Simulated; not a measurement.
# Phonon transport in HfSiO4 (Hafnon, I4_1/amd)

Aim: the lattice thermal conductivity of HfSiO4 (Hafnon) against temperature, and which phonons carry it.

Method: DFT r2SCAN, scalar-relativistic, plane waves, PAW; PAW set soft_1.

## Step 1: Set-up

It takes space group I4_1/amd (No. 141, tetragonal). Conventional cell: a = 6.572 Å, b = 6.572 Å, c = 5.963 Å, α = 90.00°, β = 90.00°, γ = 90.00°. Nearest to Hf lie 8 O at 2.11 to 2.26 Å. Nearest to Si lie 4 O at 1.62 Å. O has 1 Si at 1.62 Å and 2 Hf at 2.11 to 2.26 Å nearest. Farther neighbours and most contacts between anions are not listed.

## Step 2: A first coarse run

A cheap single point shows whether the cell is a metal or an insulator and how far it is from rest; that sets the k-mesh and the occupations of what follows.

Contents of input.yaml:

```yaml
crystal:
  lattice:
    - [-3.28625, 3.28625, 2.9816]
    - [3.28625, -3.28625, 2.9816]
    - [3.28625, 3.28625, -2.9816]
  atoms:
    - { symbol: Hf, position: [0.75, 0.25, 0.5] }
    - { symbol: Hf, position: [0.0, 0.0, 0.0] }
    - { symbol: Si, position: [0.25, 0.75, 0.5] }
    - { symbol: Si, position: [0.5, 0.5, 0.0] }
    - { symbol: O, position: [0.1353, 0.3198, 0.8155] }
    - { symbol: O, position: [0.0698, 0.7543, 0.6845] }
    - { symbol: O, position: [0.5043, 0.3198, 0.1845] }
    - { symbol: O, position: [0.0698, 0.3853, 0.3155] }
    - { symbol: O, position: [0.6147, 0.9302, 0.6845] }
    - { symbol: O, position: [0.6802, 0.8647, 0.1845] }
    - { symbol: O, position: [0.2457, 0.9302, 0.3155] }
    - { symbol: O, position: [0.6802, 0.4957, 0.8155] }
kpoints:
  mp_grid: { grid: [4, 4, 4] }
hamiltonian:
  xc: r2scan
  pseudopotentials: { kind: paw, paw: { folder: soft_1 } }
scf:
  occupations: { method: gaussian, width: 0.1 }
  lower_state_search: "off"
output:
  forces: true
  stress: true
  eigenvalues: true
```

On the command line:

```bash
dft run input.yaml --threads 18 --pin off --max-ram 92160MiB --backend cuda --events-out ev --progress --plain --runs-dir out --max-vram 78GiB
```

Numbers of over 12 decimals in the logs are rounded to 6 here.

The log of the run:

```text
Engine: dft, aarch64-unknown-linux-gnu
Pseudopotentials: kind: paw
Pseudopotential: Hf, paw, valence charge 26, recommended cutoff 500 eV (meta_gga), soft_1/Hf.paw
Pseudopotential: Si, paw, valence charge 4, recommended cutoff 500 eV (meta_gga), soft_1/Si.paw
Pseudopotential: O, paw, valence charge 6, recommended cutoff 500 eV (meta_gga), soft_1/O.paw
Functional definition: r2SCAN
  parameter k0 = 0.174
  parameter k1 = 0.065
  parameter a1 = 4.9479
  exchange = r2scan_x(k0 = k0, k1 = k1, a1 = a1)
  correlation = r2scan_c
device memory: the entry about to start is reckoned to put 11.3 GiB on a device that reports 174.4 GiB free (of which the cap on the GPU budget leaves the run 78.0 GiB)
GPU FFT provider: cuFFT
GPU libraries: cuBLAS 13.8.1, cuFFT 12.4.0, cuSOLVER 12.3.2
GPU matrix products: emulated (plane waves: as basis.precision tells), large ones in fixed point in workspaces of 1.00 GiB
Crystal: 12 atoms, lattice volume = 128.798 Å³
Basis set: ecut = 500 eV, 3231 PW (Γ), exchange–correlation on 180×180×180 points (64 copies of the dense FFT grid, shifted against one another)
Bands: 66, of which v1, the nominal top of the filled ones, is band 54 counted from 1 (53 counted from 0)
Symmetry: 16 space group operations
Space group: I41/amd (ITA 141), of the structure as read, at distance tolerance 5.1e-5 Å
k-points: 13 of 64
Non-local potential: Hf, projectors of the file, l = 0: 3, l = 1: 2, l = 2: 2, l = 3: 3
Non-local potential: Si, projectors of the file, l = 0: 2, l = 1: 2, l = 2: 1
Non-local potential: O, projectors of the file, l = 0: 2, l = 1: 2, l = 2: 1
PAW form: soft (Blöchl's): semilocal exchange-correlation on the pseudo side does not see the compensation charge
PAW frozen core: Hf, regenerated for the run's functional (the file was generated under x = pbe(κ = 0.804, μ = 0.219515), c = pbe(β = 0.066725))
PAW frozen core: Si, regenerated for the run's functional (the file was generated under x = pbe(κ = 0.804, μ = 0.219515), c = pbe(β = 0.066725))
PAW frozen core: O, regenerated for the run's functional (the file was generated under x = pbe(κ = 0.804, μ = 0.219515), c = pbe(β = 0.066725))
PAW one-centre angular grid: Hf, 974 points (default); XC on 224 Gauss nodes
PAW one-centre angular grid: Si, 302 points (default); XC on 160 Gauss nodes
PAW one-centre angular grid: O, 302 points (default); XC on 160 Gauss nodes
Initial density: superposition of atomic densities (chi_scale 0.1, normalization cell, long waves kept (reshape's long-wave potential 0.03 eV rms))
Initial wavefunctions: pseudopotential atomic-orbital guess
GPU buffer pool allocated for 91125 grid points (all kernels)
GPU transforms: local potential and band sums: pruned to the plane-wave sphere, on 45×45×45
Functional: x = r2scan, c = r2scan; τ floored in thin density (d = 2e-4 eV/Å³)
SCF iter   1: F=-37304.481926 eV  HF=-37320.644373 eV  |F-HF|=1.62e1  |Δ(HF+E_count)|=         —  Δρ=1.12e-1  dr2=2.21e1  dr2_τ=1.19e0  ethr=3.10e-3  ⟨swp⟩=6.0  Hψ=3528  notcnv=0
preconditioner: auto → Resta (q_TF=auto, 2.649 Å⁻¹)  ε∞=4.5  [insulator: Δε(μ)=3.926 eV  Ē_g=16.891 eV  σ=0.100 eV  W_gap=1.00  n_scr=42 (ndim 8)  ℏωp=31.4 eV  f_vac=0.000  D(μ)=0.00/eV (n_scr^D=0)  ε∞_Penn≈4.5]
SCF iter   2: F=-37313.252950 eV  HF=-37315.862524 eV  |F-HF|=2.61e0  |Δ(HF+E_count)|=    4.78e0  Δρ=5.32e-2  dr2=4.51e0  dr2_τ=2.10e-1  ethr=3.10e-3  ⟨swp⟩=3.0  Hψ=1920  notcnv=0  defer=67
SCF iter   3: F=-37314.140402 eV  HF=-37315.283462 eV  |F-HF|=1.14e0  |Δ(HF+E_count)|=   5.79e-1  Δρ=2.48e-2  dr2=6.89e-1  dr2_τ=7.58e-2  ethr=3.10e-3  ⟨swp⟩=2.9  Hψ=1557  notcnv=0  defer=67
SCF iter   4: F=-37314.975688 eV  HF=-37314.939306 eV  |F-HF|=3.64e-2  |Δ(HF+E_count)|=   3.44e-1  Δρ=1.09e-2  dr2=8.98e-2  dr2_τ=6.87e-3  ethr=6.38e-4  ⟨swp⟩=3.2  Hψ=1722  notcnv=0  defer=31
automatic band count: iteration 4 solves 63 bands in place of 66: the levels show a gap, and the empty bands left out lie too high to hold charge; the band table lists the bands solved (type scf.n_extra_bands for more)
SCF iter   5: F=-37314.983217 eV  HF=-37314.990677 eV  |F-HF|=7.46e-3  |Δ(HF+E_count)|=   5.14e-2  Δρ=2.69e-3  dr2=1.06e-2  dr2_τ=1.89e-3  ethr=8.32e-5  ⟨swp⟩=2.2  Hψ=1710  notcnv=0  defer=30
SCF iter   6: F=-37314.986964 eV  HF=-37314.988825 eV  |F-HF|=1.86e-3  |Δ(HF+E_count)|=   1.85e-3  Δρ=1.77e-3  dr2=2.36e-3  dr2_τ=4.99e-4  ethr=9.79e-6  ⟨swp⟩=2.0  Hψ=1485  notcnv=0  defer=31
SCF iter   7: F=-37314.988471 eV  HF=-37314.988388 eV  |F-HF|=8.30e-5  |Δ(HF+E_count)|=   4.37e-4  Δρ=3.75e-4  dr2=1.72e-4  dr2_τ=1.37e-5  ethr=2.18e-6  ⟨swp⟩=2.0  Hψ=1507  notcnv=0  defer=19
automatic band count: iteration 7 solves 62 bands in place of 63: the levels show a gap, and the empty bands left out lie too high to hold charge; the band table lists the bands solved (type scf.n_extra_bands for more)
SCF iter   8: F=-37314.988306 eV  HF=-37314.988304 eV  |F-HF|=1.99e-6  |Δ(HF+E_count)|=   8.42e-5  Δρ=6.92e-5  dr2=5.64e-6  dr2_τ=6.42e-7  ethr=1.59e-7  ⟨swp⟩=2.0  Hψ=1536  notcnv=0  defer=19
SCF iter   9: F=-37314.988735 eV  HF=-37314.988736 eV  |F-HF|=8.85e-7  |Δ(HF+E_count)|=   4.32e-4  Δρ=2.04e-5  dr2=6.46e-7  dr2_τ=3.71e-8  ethr=5.22e-9  ⟨swp⟩=2.0  Hψ=1245  notcnv=0  defer=19
SCF iter  10: F=-37314.988736 eV  HF=-37314.988736 eV  |F-HF|=8.60e-9  |Δ(HF+E_count)|=   1.96e-7  Δρ=2.48e-6  dr2=8.26e-9  dr2_τ=7.07e-10  ethr=9.26e-11  ⟨swp⟩=9.9  Hψ=4214  notcnv=0
SCF 1 converged in 10 iterations: F = -37314.988736 eV  dr2 = 8.26e-9
  greatest PAW one-centre occupation: 0.999 electrons in one spin orbital (limit 2), on the Hf atom at site 1 (counted from 0), in its partial waves of l = 3
SCF converged after 10 iterations
Free energy (F): -37314.988736 eV
Harris-Foulkes:  -37314.988736 eV  (|F-HF|=8.60e-9)
Internal energy: -37314.988736 eV  (E = F + TS)
E sigma→0 (E₀):  -37314.988736 eV
Fermi energy:    12.029829 eV
--- Per-component energies (eV) ---
  E_band       = -357.035881
  E_kinetic    = 2274.053459
  E_local      = -18433.616344  (includes V_loc(G=0)·N_el)
  E_nonlocal   = 580.007837
  E_hartree    = 8565.286225
  E_xc         = -1184.099913
  E_vxc        = -1490.712151  (∫ρ·V_xc dr)
  E_paw        = -17805.445493  (= ΣΔE_a)
  E_vpaw       = -502.707170  (= ΣTr[D̂ρ^β])
  E_aug_tail   = 0.002431  (compensation charges beyond the density's cutoff)
  E_vtau       = 85.370054  (kinetic-family band-sum trace: ∫τ·v_τ [+ j·A + Jᵃ·Aᵃ] dr)
  E_ewald      = -11311.411650
  E_core_change = 0.234713  (= ΣΔE_core)
  E_smearing   = -0.000000  (= −TS)
  E_closure    = -0.000000  (closes the sum)
  Σ components = -37314.988736   (vs F -37314.988736, Δ=0.00e0)
--- Forces (eV/Å), atoms counted from 1 ---
  atom   1  Hf     0.00000000     0.00000000     0.00000000
  atom   2  Hf    -0.00000000    -0.00000000    -0.00000000
  atom   3  Si    -0.00000000    -0.00000000    -0.00000000
  atom   4  Si     0.00000000    -0.00000000     0.00000000
  atom   5  O     -0.00000000    -0.05924480    -0.02168930
  atom   6  O      0.05924480     0.00000000    -0.02168930
  atom   7  O     -0.00000000     0.05924480    -0.02168930
  atom   8  O     -0.05924480    -0.00000000    -0.02168930
  atom   9  O      0.00000000     0.05924480     0.02168930
  atom  10  O      0.05924480    -0.00000000     0.02168930
  atom  11  O      0.00000000    -0.05924480     0.02168930
  atom  12  O     -0.05924480    -0.00000000     0.02168930
  max |Σ_I F_I| component: 2.08e-17 eV/Å
--- Stress (GPa, compression-positive) ---
        1.142801       0.000000       0.000000
        0.000000       1.142801       0.000000
        0.000000      -0.000000       1.317329
  P = ⅓ Tr σ = 1.2010 GPa (12.010 kbar)
--- Band table (eV; the first three rows and the last of 13) ---
  k-point 0: bands = [... 50 lower, 8.4458, 8.4474, 8.4474, 9.0112, 15.4059, 15.6819, 15.8804, 15.8804, ... 4 higher]
  k-point 1: bands = [... 50 lower, 8.1781, 8.3040, 8.4363, 8.7656, 15.2270, 15.2928, 15.8226, 15.8766, ... 4 higher]
  k-point 2: bands = [... 50 lower, 8.0904, 8.0904, 8.4148, 8.4148, 15.0563, 15.0563, 16.1935, 16.1935, ... 4 higher]
  k-point 12: bands = [... 50 lower, 7.9101, 7.9101, 8.1400, 8.1400, 15.8634, 15.8634, 16.3352, 16.3352, ... 4 higher]
```

Wall time 1.5 s (1 × NVIDIA GB200 with 18 threads of Arm Neoverse V2, shared host); peak memory 1.2 GiB.

In the SCF lines HF is the Harris–Foulkes energy and dr2 the Hartree energy of the density residual, in eV; the loop may stop once dr2 is under the threshold and the program's other checks hold. Hψ counts applications of the Hamiltonian.

Numbers from this step:

| Property | Result |
| --- | --- |
| pressure | 1.201 GPa |
| gap on the k-mesh | 6.040 eV |
| volume per atom | 10.73 Å³/atom |

Force by atom:

```tsv
atom	x (eV/Å)	y (eV/Å)	z (eV/Å)	size
Hf1	0.0000	0.0000	0.0000	0.0000
Hf2	0.0000	0.0000	0.0000	0.0000
Si3	0.0000	0.0000	0.0000	0.0000
Si4	0.0000	0.0000	0.0000	0.0000
O5	0.0000	-0.0592	-0.0217	0.0631
O6	0.0592	0.0000	-0.0217	0.0631
O7	0.0000	0.0592	-0.0217	0.0631
O8	-0.0592	0.0000	-0.0217	0.0631
O9	0.0000	0.0592	0.0217	0.0631
O10	0.0592	0.0000	0.0217	0.0631
O11	0.0000	-0.0592	0.0217	0.0631
O12	-0.0592	0.0000	0.0217	0.0631
```

The start is under 1.2 GPa at this level and looks like an insulator or semiconductor on this mesh.

## Step 3: Relaxation

The vibrations must be taken about the equilibrium of this functional, not about the starting cell, so the structure is relaxed.

input.yaml: that of step 2 with these lines changed.

```diff
@@ -19,3 +19,3 @@
 kpoints:
-  mp_grid: { grid: [4, 4, 4] }
+  mp_grid: { grid: [6, 6, 6] }
 hamiltonian:
@@ -24,3 +24,3 @@
 scf:
-  occupations: { method: gaussian, width: 0.1 }
+  occupations: { method: gaussian, width: 0.02 }
   lower_state_search: "off"
@@ -30 +30,6 @@
   eigenvalues: true
+relax:
+  adjacent_minimum: "off"
+  f_tol: 0.005
+  max_steps: 80
+  cell: { stress_tol: 0.05 }
```

The log of the run:

```text
[...]
Crystal: 12 atoms, lattice volume = 128.798 Å³
Basis set: ecut = 500 eV, 3231 PW (Γ), exchange–correlation on 180×180×180 points (64 copies of the dense FFT grid, shifted against one another)
Bands: 66, of which v1, the nominal top of the filled ones, is band 54 counted from 1 (53 counted from 0)
Symmetry: 16 space group operations
[...]
k-points: 30 of 216
[...]
SCF iter   1: F=-37304.485092 eV  HF=-37320.644468 eV  |F-HF|=1.62e1  |Δ(HF+E_count)|=         —  Δρ=1.12e-1  dr2=2.21e1  dr2_τ=1.19e0  ethr=3.10e-3  ⟨swp⟩=6.2  Hψ=7852  notcnv=0
[...]
SCF iter   2: F=-37313.252338 eV  HF=-37315.862493 eV  |F-HF|=2.61e0  |Δ(HF+E_count)|=    4.78e0  Δρ=5.31e-2  dr2=4.51e0  dr2_τ=2.10e-1  ethr=3.10e-3  ⟨swp⟩=3.0  Hψ=4260  notcnv=0  defer=240
[...]
SCF iter  10: F=-37314.988758 eV  HF=-37314.988758 eV  |F-HF|=2.60e-9  |Δ(HF+E_count)|=   3.62e-8  Δρ=2.56e-6  dr2=8.47e-9  dr2_τ=1.91e-9  ethr=9.26e-11  ⟨swp⟩=13.6  Hψ=11634  notcnv=0
SCF 1 converged in 10 iterations: F = -37314.988758 eV  dr2 = 8.47e-9
[...]
relax step   1: F+E_penalty+E_count = -37314.98875833 eV  Δ(F+E_penalty+E_count) = +0.000e0 eV  max|allowed force component| = 5.924e-2 eV/Å  Δτ_max = 0.0000 Å  P = +1.201 GPa  Ω = 128.798 Å³  (10 SCF iters, dr2 threshold 1.00e-7 eV, accepted)
[...]
Crystal: 12 atoms, lattice volume = 129.352 Å³
Basis set: ecut = 500 eV, 3259 PW (Γ), exchange–correlation on 180×180×180 points (64 copies of the dense FFT grid, shifted against one another)
[...]
iter 1 solved again at ethr=1.25e-6 eV; its pass at ethr=3.10e-3 eV (dr2=1.35e-3 eV) is discarded
SCF iter   1: F=-37314.989335 eV  HF=-37314.988957 eV  |F-HF|=3.78e-4  |Δ(HF+E_count)|=         —  Δρ=7.31e-4  dr2=1.10e-3  dr2_τ=2.05e-3  ethr=1.25e-6  ⟨swp⟩=2.2  Hψ=8633  notcnv=0
[...]
SCF 2 converged in 5 iterations: F = -37314.990210 eV  dr2 = 8.43e-7
[...]
relax step   2: F+E_penalty+E_count = -37314.99020977 eV  Δ(F+E_penalty+E_count) = -1.451e-3 eV  max|allowed force component| = 6.305e-2 eV/Å  Δτ_max = 0.0012 Å  P = +0.161 GPa  Ω = 129.352 Å³  energy of the carried Pulay correction = -4.265e-4 eV  (5 SCF iters, dr2 threshold 1.20e-6 eV, accepted)
[...]
SCF 3 converged in 5 iterations: F = -37314.990591 eV  dr2 = 6.61e-8
relax step   3: F+E_penalty+E_count = -37314.99059087 eV  Δ(F+E_penalty+E_count) = -3.811e-4 eV  max|allowed force component| = 2.038e-3 eV/Å  Δτ_max = 0.0014 Å  P = -0.009 GPa  Ω = 129.387 Å³  energy of the carried Pulay correction = -4.529e-4 eV  (5 SCF iters, dr2 threshold 2.48e-7 eV, accepted)
[...]
relax step   4: F+E_penalty+E_count = -37314.99061017 eV  Δ(F+E_penalty+E_count) = -1.930e-5 eV  max|allowed force component| = 1.651e-3 eV/Å  Δτ_max = 0.0001 Å  P = +0.000 GPa  Ω = 129.380 Å³  energy of the carried Pulay correction = -4.479e-4 eV  (4 SCF iters, dr2 threshold 1.51e-8 eV, accepted)
[...]
SCF 5 converged in 5 iterations: F = -37314.991062 eV  dr2 = 1.25e-11
relax step   5: F+E_penalty+E_count = -37314.99106232 eV  Δ(F+E_penalty+E_count) = -4.521e-4 eV  max|allowed force component| = 1.613e-3 eV/Å  Δτ_max = 0.0000 Å  P = -0.002 GPa  Ω = 129.380 Å³  stress off target by 3.61e-2 GPa  SCF on the basis re-selected at this cell (its energy is not comparable with the rows above)  (5 SCF iters)
[...]
SCF converged after 5 iterations
[...]
atom   4  Si     0.00000000    -0.00000000     0.00000000
  atom   5  O     -0.00000000    -0.00161312    -0.00004742
  atom   6  O      0.00161312     0.00000000    -0.00004742
  atom   7  O      0.00000000     0.00161312    -0.00004742
  atom   8  O     -0.00161312     0.00000000    -0.00004742
  atom   9  O      0.00000000     0.00161312     0.00004742
  atom  10  O      0.00161312     0.00000000     0.00004742
  atom  11  O     -0.00000000    -0.00161312     0.00004742
  atom  12  O     -0.00161312    -0.00000000     0.00004742
  max |Σ_I F_I| component: 4.22e-18 eV/Å
--- Stress (GPa, compression-positive) ---
       -0.021504      -0.000000       0.000000
       -0.000000      -0.021504       0.000000
        0.000000       0.000000       0.036150
  P = ⅓ Tr σ = -0.0023 GPa (-0.023 kbar)
--- Band table (eV; the first three rows and the last of 30) ---
  k-point 0: bands = [... 50 lower, 8.3801, 8.3801, 8.3855, 8.9485, 15.3154, 15.5922, 15.7820, 15.7820, ... 5 higher]
  k-point 1: bands = [... 50 lower, 8.1667, 8.2700, 8.4051, 8.8321, 15.2203, 15.3757, 15.7198, 15.7660, ... 5 higher]
  k-point 2: bands = [... 50 lower, 8.0927, 8.1903, 8.3451, 8.5575, 15.0611, 15.0708, 15.7893, 15.8367, ... 5 higher]
  k-point 29: bands = [... 50 lower, 7.8530, 7.8530, 8.0710, 8.0710, 15.7707, 15.7707, 16.2288, 16.2288, ... 5 higher]
--- Relaxed structure (4 steps of the walk, 4 accepted, 1 SCFs on fresh bases) ---
  F+E_penalty+E_count = -37314.99106232 eV   max|allowed force component| = 1.613e-3 eV/Å   (the final SCF, on the basis selected at the relaxed cell)
  cell:  # Å, volume = 129.3803 Å³
    - [-3.291381, 3.291381, 2.985739]
    - [3.291381, -3.291381, 2.985739]
    - [3.291381, 3.291381, -2.985739]
  atoms:
    - { symbol: Hf, position: [0.75, 0.250000, 0.500000] }
    - { symbol: Hf, position: [0, 0, 0] }
    - { symbol: Si, position: [0.250000, 0.75, 0.500000] }
    - { symbol: Si, position: [0.500000, 0.500000, 0] }
    - { symbol: O, position: [0.135251, 0.319854, 0.815397] }
    - { symbol: O, position: [0.069854, 0.754458, 0.684603] }
    - { symbol: O, position: [0.504458, 0.319854, 0.184603] }
    - { symbol: O, position: [0.069854, 0.385251, 0.315397] }
    - { symbol: O, position: [0.614749, 0.930146, 0.684603] }
    - { symbol: O, position: [0.680146, 0.864749, 0.184603] }
    - { symbol: O, position: [0.245542, 0.930146, 0.315397] }
    - { symbol: O, position: [0.680146, 0.495542, 0.815397] }
```

Run time: 6 s. Hardware: 1 × NVIDIA GB200 with 18 threads; peak memory 1.2 GiB; 13 s of CPU time.

Step by step:

```tsv
step	energy less that of the first step (eV)	largest force component (eV/Å)	pressure (GPa)	volume (Å³)
1	0.0000	0.0592	1.20	128.80
2	-0.0015	0.0631	0.16	129.35
3	-0.0018	0.0020	-0.01	129.39
4	-0.0019	0.0017	0.00	129.38
5	-0.0023	0.0016	0.00	129.38
```

The log counts 1 steps on a newly chosen plane-wave basis, not all of them marked here; energy and pressure can jump at such steps.

The run keeps the 16 symmetry operations that it works with, so distortions that break them were not tested.

```tsv
conventional cell, symmetrised	before	after	change
a (Å)	6.572	6.583	+0.2 %
b (Å)	6.572	6.583	+0.2 %
c (Å)	5.963	5.971	+0.1 %
volume (Å³/atom)	10.73	10.78	+0.5 %
```

This step gave:

```yaml
pressure: -0.002286 GPa
gap_on_the_k_mesh: 6.013 eV
volume_per_atom: 10.78 Å³/atom
```

## Step 4: Tight relaxation

The thresholds are tightened for a last relaxation ahead of the phonons, and where mesh or smearing change with them the cell follows.

Contents of input.yaml:

```yaml
crystal:
  lattice:
    - [-3.2913806003, 3.2913806003, 2.9857391197]
    - [3.2913806003, -3.2913806003, 2.9857391197]
    - [3.2913806003, 3.2913806003, -2.9857391197]
  atoms:
    - { symbol: Hf, position: [0.75, 0.25, 0.5] }
    - { symbol: Hf, position: [0.0, 0.0, 0.0] }
    - { symbol: Si, position: [0.25, 0.75, 0.5] }
    - { symbol: Si, position: [0.5, 0.5, 0.0] }
    - { symbol: O, position: [0.135251328, 0.3198544734, 0.8153968546] }
    - { symbol: O, position: [0.0698544734, 0.7544576189, 0.6846031454] }
    - { symbol: O, position: [0.5044576189, 0.3198544734, 0.1846031454] }
    - { symbol: O, position: [0.0698544734, 0.385251328, 0.3153968546] }
    - { symbol: O, position: [0.614748672, 0.9301455266, 0.6846031454] }
    - { symbol: O, position: [0.6801455266, 0.864748672, 0.1846031454] }
    - { symbol: O, position: [0.2455423811, 0.9301455266, 0.3153968546] }
    - { symbol: O, position: [0.6801455266, 0.4955423811, 0.8153968546] }
kpoints:
  mp_grid: { grid: [6, 6, 6] }
hamiltonian:
  xc: r2scan
  pseudopotentials: { kind: paw, paw: { folder: soft_1 } }
scf:
  occupations: { method: fixed }
  lower_state_search: "off"
output:
  forces: true
  stress: true
  eigenvalues: true
relax:
  adjacent_minimum: "off"
  f_tol: 0.001
  max_steps: 60
  cell: { stress_tol: 0.01 }
```

The log of the run:

```text
[...]
Crystal: 12 atoms, lattice volume = 129.380 Å³
Basis set: ecut = 500 eV, 3259 PW (Γ), exchange–correlation on 180×180×180 points (64 copies of the dense FFT grid, shifted against one another)
Bands: 66, of which v1, the nominal top of the filled ones, is band 54 counted from 1 (53 counted from 0)
Symmetry: 16 space group operations
[...]
k-points: 30 of 216
[...]
- { symbol: Si, position: [0.25, 0.75, 0.5] }
    - { symbol: Si, position: [0.5, 0.5, 0] }
    - { symbol: O, position: [0.135249, 0.319865, 0.815384] }
    - { symbol: O, position: [0.069865, 0.754481, 0.684616] }
    - { symbol: O, position: [0.504481, 0.319865, 0.184616] }
    - { symbol: O, position: [0.069865, 0.385249, 0.315384] }
    - { symbol: O, position: [0.614751, 0.930135, 0.684616] }
    - { symbol: O, position: [0.680135, 0.864751, 0.184616] }
    - { symbol: O, position: [0.245519, 0.930135, 0.315384] }
    - { symbol: O, position: [0.680135, 0.495519, 0.815384] }
[key lines of the parts left out:]
SCF converged after 4 iterations
P = ⅓ Tr σ = 0.0040 GPa (0.040 kbar)
```

The job ended after 4.7 s (1 × NVIDIA GB200 with 18 threads; peak memory 1.2 GiB; 9.9 s of CPU time).

Little changed from the start: no atom moved by 0.005 Å and no cell edge by 0.1 %.

This step gave:

```yaml
pressure: 0.003951 GPa
```

The residual pressure is 0.0040 GPa, small enough for phonons.

(Part 1 of 3 ends here.)

[Logs are printed without paths, hosts, clocks, repeated set-up lines and the standing remarks that a program may print on its own settings, such as how far it seeks lower states.]

[Hosts, paths, dates, database ids (printed as entryN), source tags and the programs' standing remarks are cut or masked in the printed files.]

[A step with changed settings may run another functional than the one named; its input shows which.]
